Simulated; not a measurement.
# Changed inputs in constrained RPA: RbFeCl3 (cubic perovskite) (Pm-3m)

Wanted: the sensitivity and cost of U and J for RbFeCl3 (cubic perovskite) (Pm-3m).

Main program and level: unnamed code; constrained RPA on LDA, plane waves, PAW.

This is a report of a sequence of runs, with most program output left out.

The structure was built from a prototype and need not be the compound's stable phase.

## Step 1: Starting point

The structure is cubic, space group Pm-3m (No. 221). Conventional cell: a = 4.608 Å, b = 4.608 Å, c = 4.608 Å, α = 90.00°, β = 90.00°, γ = 90.00°. Rb has 12 Cl at 3.26 Å nearest. Fe has 6 Cl at 2.30 Å nearest. Nearest to Cl lie 2 Fe at 2.30 Å and 4 Rb at 3.26 Å. Farther neighbours and most contacts between anions are not listed.

As a file:

```cif
data_structure
_symmetry_space_group_name_H-M 'Pm-3m'
_symmetry_Int_Tables_number 221
_cell_length_a 4.6078
_cell_length_b 4.6078
_cell_length_c 4.6078
_cell_angle_alpha 90.000
_cell_angle_beta 90.000
_cell_angle_gamma 90.000
_cell_volume 97.83
loop_
_atom_site_label
_atom_site_type_symbol
_atom_site_symmetry_multiplicity
_atom_site_Wyckoff_symbol
_atom_site_fract_x
_atom_site_fract_y
_atom_site_fract_z
_atom_site_occupancy
Rb1 Rb 1 a 0.00000 0.00000 0.00000 1
Fe1 Fe 1 b 0.50000 0.50000 0.50000 1
Cl1 Cl 3 c 0.00000 0.50000 0.50000 1
```

The structure was relaxed with LDA. The structure type comes from a generator and need not be one that this composition takes. The structure was generated from a model, not taken from a measurement. The runs that relaxed it are not among those shown. The program's search for lower electronic states was switched off, so nothing shows that the state found is the lowest. The default PAW set here is soft_2. Its files were made with PBE.

## Step 2: Base: Fe d, bands v3 to c2, 4×4×4 mesh, medium accuracy

Constrained RPA screens the interaction with every transition except those inside the target bands, which a later many-body model would treat itself.

The input, input.yaml:

```yaml
crystal:
  lattice:
    - [0.0, -4.60782608, 0.0]
    - [0.0, 0.0, 4.60782608]
    - [-4.60782608, 0.0, 0.0]
  atoms:
    - { symbol: Rb, position: [0.0, 0.0, 0.0] }
    - { symbol: Fe, position: [0.5, 0.5, 0.5] }
    - { symbol: Cl, position: [0.5, 0.5, 0.0] }
    - { symbol: Cl, position: [0.5, 0.0, 0.5] }
    - { symbol: Cl, position: [0.0, 0.5, 0.5] }
kpoints:
  mp_grid: { grid: [6, 6, 6] }
hamiltonian:
  xc: lda
scf:
  occupations: { method: gaussian, width: 0.08 }
  n_extra_bands: 19
  max_iter: 150
  lower_state_search: "off"
output:
  crpa:
    kmesh: [4, 4, 4]
    target_bands: [v3, c2]
    projections: [{ species: Fe, l: d, shell: 3 }]
  local_orbitals:
    kmesh: [8, 8, 8]
    orbitals: [{ species: Fe, l: d, shell: 3 }]
    window: { bands: [v3, c2] }
    seedname: lo
```

On the command line:

```console
$ dft run input.yaml --threads 4 --pin off --max-ram 9216MiB --backend cpu --events-out ev --progress --plain --runs-dir out
```

It took 2.1 min on 4 threads of Intel Xeon Platinum 8259CL at 2.50GHz (Skylake/Cascade Lake), shared host; peak memory 0.82 GiB.

Numbers from this step:

- U: 4.158 eV
- U prime (inter-orbital): 3.215 eV
- J: 0.4632 eV
- bare V: 18.18 eV
- bare J: 0.5901 eV
- stated bound on U: 0.004242 eV
- U over bare V: 0.2287
- electrons in the window: 6.000
- head of the constrained inverse dielectric matrix: 0.2695
- least eigenvalue of the projection's overlap: 0.5843
- target functions: 5
- bands in the sums: 50
- r.m.s. miss of the model bands: 7.35e-4 eV
- width of the target bands: 3.526 eV
- weight of the projected orbitals in the window: 0.8122

On the Fe d shell, screening brings the on-site interaction from 18.2 eV down to U = 4.16 eV.

## Step 3: Changed: 2×2×2 mesh

input.yaml: that of step 2 with these lines changed.

```diff
@@ -22,9 +22,4 @@
   crpa:
-    kmesh: [4, 4, 4]
+    kmesh: [2, 2, 2]
     target_bands: [v3, c2]
     projections: [{ species: Fe, l: d, shell: 3 }]
-  local_orbitals:
-    kmesh: [8, 8, 8]
-    orbitals: [{ species: Fe, l: d, shell: 3 }]
-    window: { bands: [v3, c2] }
-    seedname: lo
```

Elapsed: 16 s, on 4 threads; peak memory 0.68 GiB.

This step gave:

```
U                                                 : 4.801 eV
U prime (inter-orbital)                           : 3.796 eV
J                                                 : 0.4914 eV
bare V                                            : 19.06 eV
bare J                                            : 0.6214 eV
stated bound on U                                 : 0.01221 eV
U over bare V                                     : 0.2519
electrons in the window                           : 6.000
head of the constrained inverse dielectric matrix : 0.2502
least eigenvalue of the projection's overlap      : 0.5843
target functions                                  : 5
bands in the sums                                 : 50
width of the target bands                         : 3.526 eV
weight of the projected orbitals in the window    : 0.8122
```

On the Fe d shell, screening brings the on-site interaction from 19.1 eV down to U = 4.80 eV.

## Step 4: Changed: sums over states on smooth products

input.yaml: that of step 3 with these lines changed.

```diff
@@ -22,4 +22,8 @@
   crpa:
-    kmesh: [2, 2, 2]
+    kmesh: [4, 4, 4]
     target_bands: [v3, c2]
     projections: [{ species: Fe, l: d, shell: 3 }]
+    accuracy: sum_over_states
+    pair_densities: pseudo
+    n_empty_bands: 46
+    ecut_chi: 136
```

Wall time 8.9 s (4 threads); peak memory 0.61 GiB.

This variant gives U = 4.60 eV against 4.16 eV. It is a finite sum over empty states with no bound on its error and stays out of the table below.

## Step 5: Changed: smooth pair densities

input.yaml: that of step 4 with these lines changed.

```diff
@@ -25,5 +25,2 @@
     projections: [{ species: Fe, l: d, shell: 3 }]
-    accuracy: sum_over_states
     pair_densities: pseudo
-    n_empty_bands: 46
-    ecut_chi: 136
```

Wall time 1.9 min (4 threads); peak memory 0.72 GiB; 6.9 min of CPU time.

Numbers from this step:

```
U                                                 : 4.204 eV
U prime (inter-orbital)                           : 3.205 eV
J                                                 : 0.4916 eV
bare V                                            : 18.18 eV
bare J                                            : 0.5901 eV
stated bound on U                                 : 0.003005 eV
U over bare V                                     : 0.2312
electrons in the window                           : 6.000
head of the constrained inverse dielectric matrix : 0.2697
least eigenvalue of the projection's overlap      : 0.5843
target functions                                  : 5
bands in the sums                                 : 50
width of the target bands                         : 3.526 eV
weight of the projected orbitals in the window    : 0.8122
```

On the Fe d shell, screening brings the on-site interaction from 18.2 eV down to U = 4.20 eV.

## Step 6: Changed: more bands than orbitals

input.yaml: that of step 5 with these lines changed.

```diff
@@ -23,4 +23,3 @@
     kmesh: [4, 4, 4]
-    target_bands: [v3, c2]
+    target_bands: [v3, c3]
     projections: [{ species: Fe, l: d, shell: 3 }]
-    pair_densities: pseudo
```

The job ended after 0.16 s (4 threads; peak memory 0.11 GiB).

The program refused the input before any cycle.

The program's message: “Error: invalid value for `output.crpa.projections`: 5 orbital(s) selected but the target window spans 6 band(s); name one orbital per band of it”

The fault put into this input: more bands than orbitals.

## Step 7: Changed: volume -6 %

The cell differs from the one that the last finished run ended in (a 4.608 → 4.514 Å, b 4.608 → 4.514 Å, c 4.608 → 4.514 Å).

input.yaml, the sections that differ from step 6:

```yaml
crystal:
  lattice:
    - [0.0, -4.5137624193, 0.0]
    - [0.0, 0.0, 4.5137624193]
    - [-4.5137624193, 0.0, 0.0]
  atoms:
    - { symbol: Rb, position: [0.0, 0.0, 0.0] }
    - { symbol: Fe, position: [0.5, 0.5, 0.5] }
    - { symbol: Cl, position: [0.5, 0.5, 0.0] }
    - { symbol: Cl, position: [0.5, 0.0, 0.5] }
    - { symbol: Cl, position: [0.0, 0.5, 0.5] }
output:
  crpa:
    kmesh: [4, 4, 4]
    target_bands: [v3, c2]
    projections: [{ species: Fe, l: d, shell: 3 }]
  local_orbitals:
    kmesh: [8, 8, 8]
    orbitals: [{ species: Fe, l: d, shell: 3 }]
    window: { bands: [v3, c2] }
    seedname: lo
# kpoints, hamiltonian, scf: as in step 6
```

The job ended after 2.1 min (4 threads; peak memory 0.8 GiB; 7.5 min of CPU time).

Numbers from this step:

```yaml
u: 4.021 eV
u_prime_inter_orbital: 3.102 eV
j: 0.4498 eV
bare_v: 17.83 eV
bare_j: 0.5744 eV
stated_bound_on_u: 0.004944 eV
u_over_bare_v: 0.2255
electrons_in_the_window: 6.000
head_of_the_constrained_inverse_dielectric_matrix: 0.2600
least_eigenvalue_of_the_projection_s_overlap: 0.5690
target_functions: 5
bands_in_the_sums: 50
r_m_s_miss_of_the_model_bands: 0.001033 eV
width_of_the_target_bands: 3.979 eV
weight_of_the_projected_orbitals_in_the_window: 0.7972
```

On the Fe d shell, screening brings the on-site interaction from 17.8 eV down to U = 4.02 eV.

## Step 8: Changed: volume -3 %

The cell differs from the one that the last finished run ended in (a 4.514 → 4.561 Å, b 4.514 → 4.561 Å, c 4.514 → 4.561 Å).

input.yaml: that of step 7 with these lines changed.

```diff
@@ -2,5 +2,5 @@
   lattice:
-    - [0.0, -4.5137624193, 0.0]
-    - [0.0, 0.0, 4.5137624193]
-    - [-4.5137624193, 0.0, 0.0]
+    - [0.0, -4.5612791998, 0.0]
+    - [0.0, 0.0, 4.5612791998]
+    - [-4.5612791998, 0.0, 0.0]
   atoms:
```

The job ended after 2 min (4 threads; peak memory 0.78 GiB; 7.6 min of CPU time).

Numbers from this step:

| Quantity | Value |
| --- | --- |
| U | 4.092 eV |
| U prime (inter-orbital) | 3.160 eV |
| J | 0.4568 eV |
| bare V | 18.01 eV |
| bare J | 0.5826 eV |
| stated bound on U | 0.005151 eV |
| U over bare V | 0.2272 |
| electrons in the window | 6.000 |
| head of the constrained inverse dielectric matrix | 0.2648 |
| least eigenvalue of the projection's overlap | 0.5768 |
| target functions | 5 |
| bands in the sums | 50 |
| r.m.s. miss of the model bands | 8.61e-4 eV |
| width of the target bands | 3.743 eV |
| weight of the projected orbitals in the window | 0.8050 |

On the Fe d shell, screening brings the on-site interaction from 18.0 eV down to U = 4.09 eV.

## Step 9: Side by side

Times are wall times on 4 threads of Intel Xeon Platinum 8259CL at 2.50GHz (Skylake/Cascade Lake), shared host, good to a factor of about two.

```csv
run,bare V (eV),U (eV),J (eV),bound on U (eV),width (eV),time
target window,18.18,4.158,0.463,0.0042,3.53,2.1 min
2×2×2 mesh,19.06,4.801,0.491,0.0122,3.53,16 s
smooth pair densities,18.18,4.204,0.492,0.0030,3.53,1.9 min
volume -6 %,17.83,4.021,0.450,0.0049,3.98,2.1 min
volume -3 %,18.01,4.092,0.457,0.0052,3.74,2 min
```

## Step 10: Results

| Item | Value |
| --- | --- |
| target window | U 4.16 eV, J 0.46 eV |
| 2×2×2 mesh | U 4.80 eV, J 0.49 eV |
| smooth pair densities | U 4.20 eV, J 0.49 eV |
| volume -6 % | U 4.02 eV, J 0.45 eV |
| volume -3 % | U 4.09 eV, J 0.46 eV |

What this shows: 2×2×2 mesh moves U by +0.64 eV at 0.13 times the time. Smooth pair densities moves U by +0.05 eV. Volume -6 % moves U by −0.14 eV. Volume -3 % moves U by −0.07 eV. The printed bound covers the solver alone, not the mesh, and no denser mesh than the base was run. The parent state is non-magnetic and the interaction static (zero frequency); U depends on the window and the orbitals, so it belongs to this model alone.

[Paths, hosts, dates, memory and timing lines, banners, echoed tables and standing remarks are left out of the program output.]

[Logs are printed without paths, hosts, clocks, repeated set-up lines and the standing remarks that a program may print on its own settings, such as how far it seeks lower states.]

[Runs of the session that timed out or met a known fault of the program may be left out.]

[Hosts, paths, dates, database ids (printed as entryN), source tags and the programs' standing remarks are cut or masked in the printed files.]
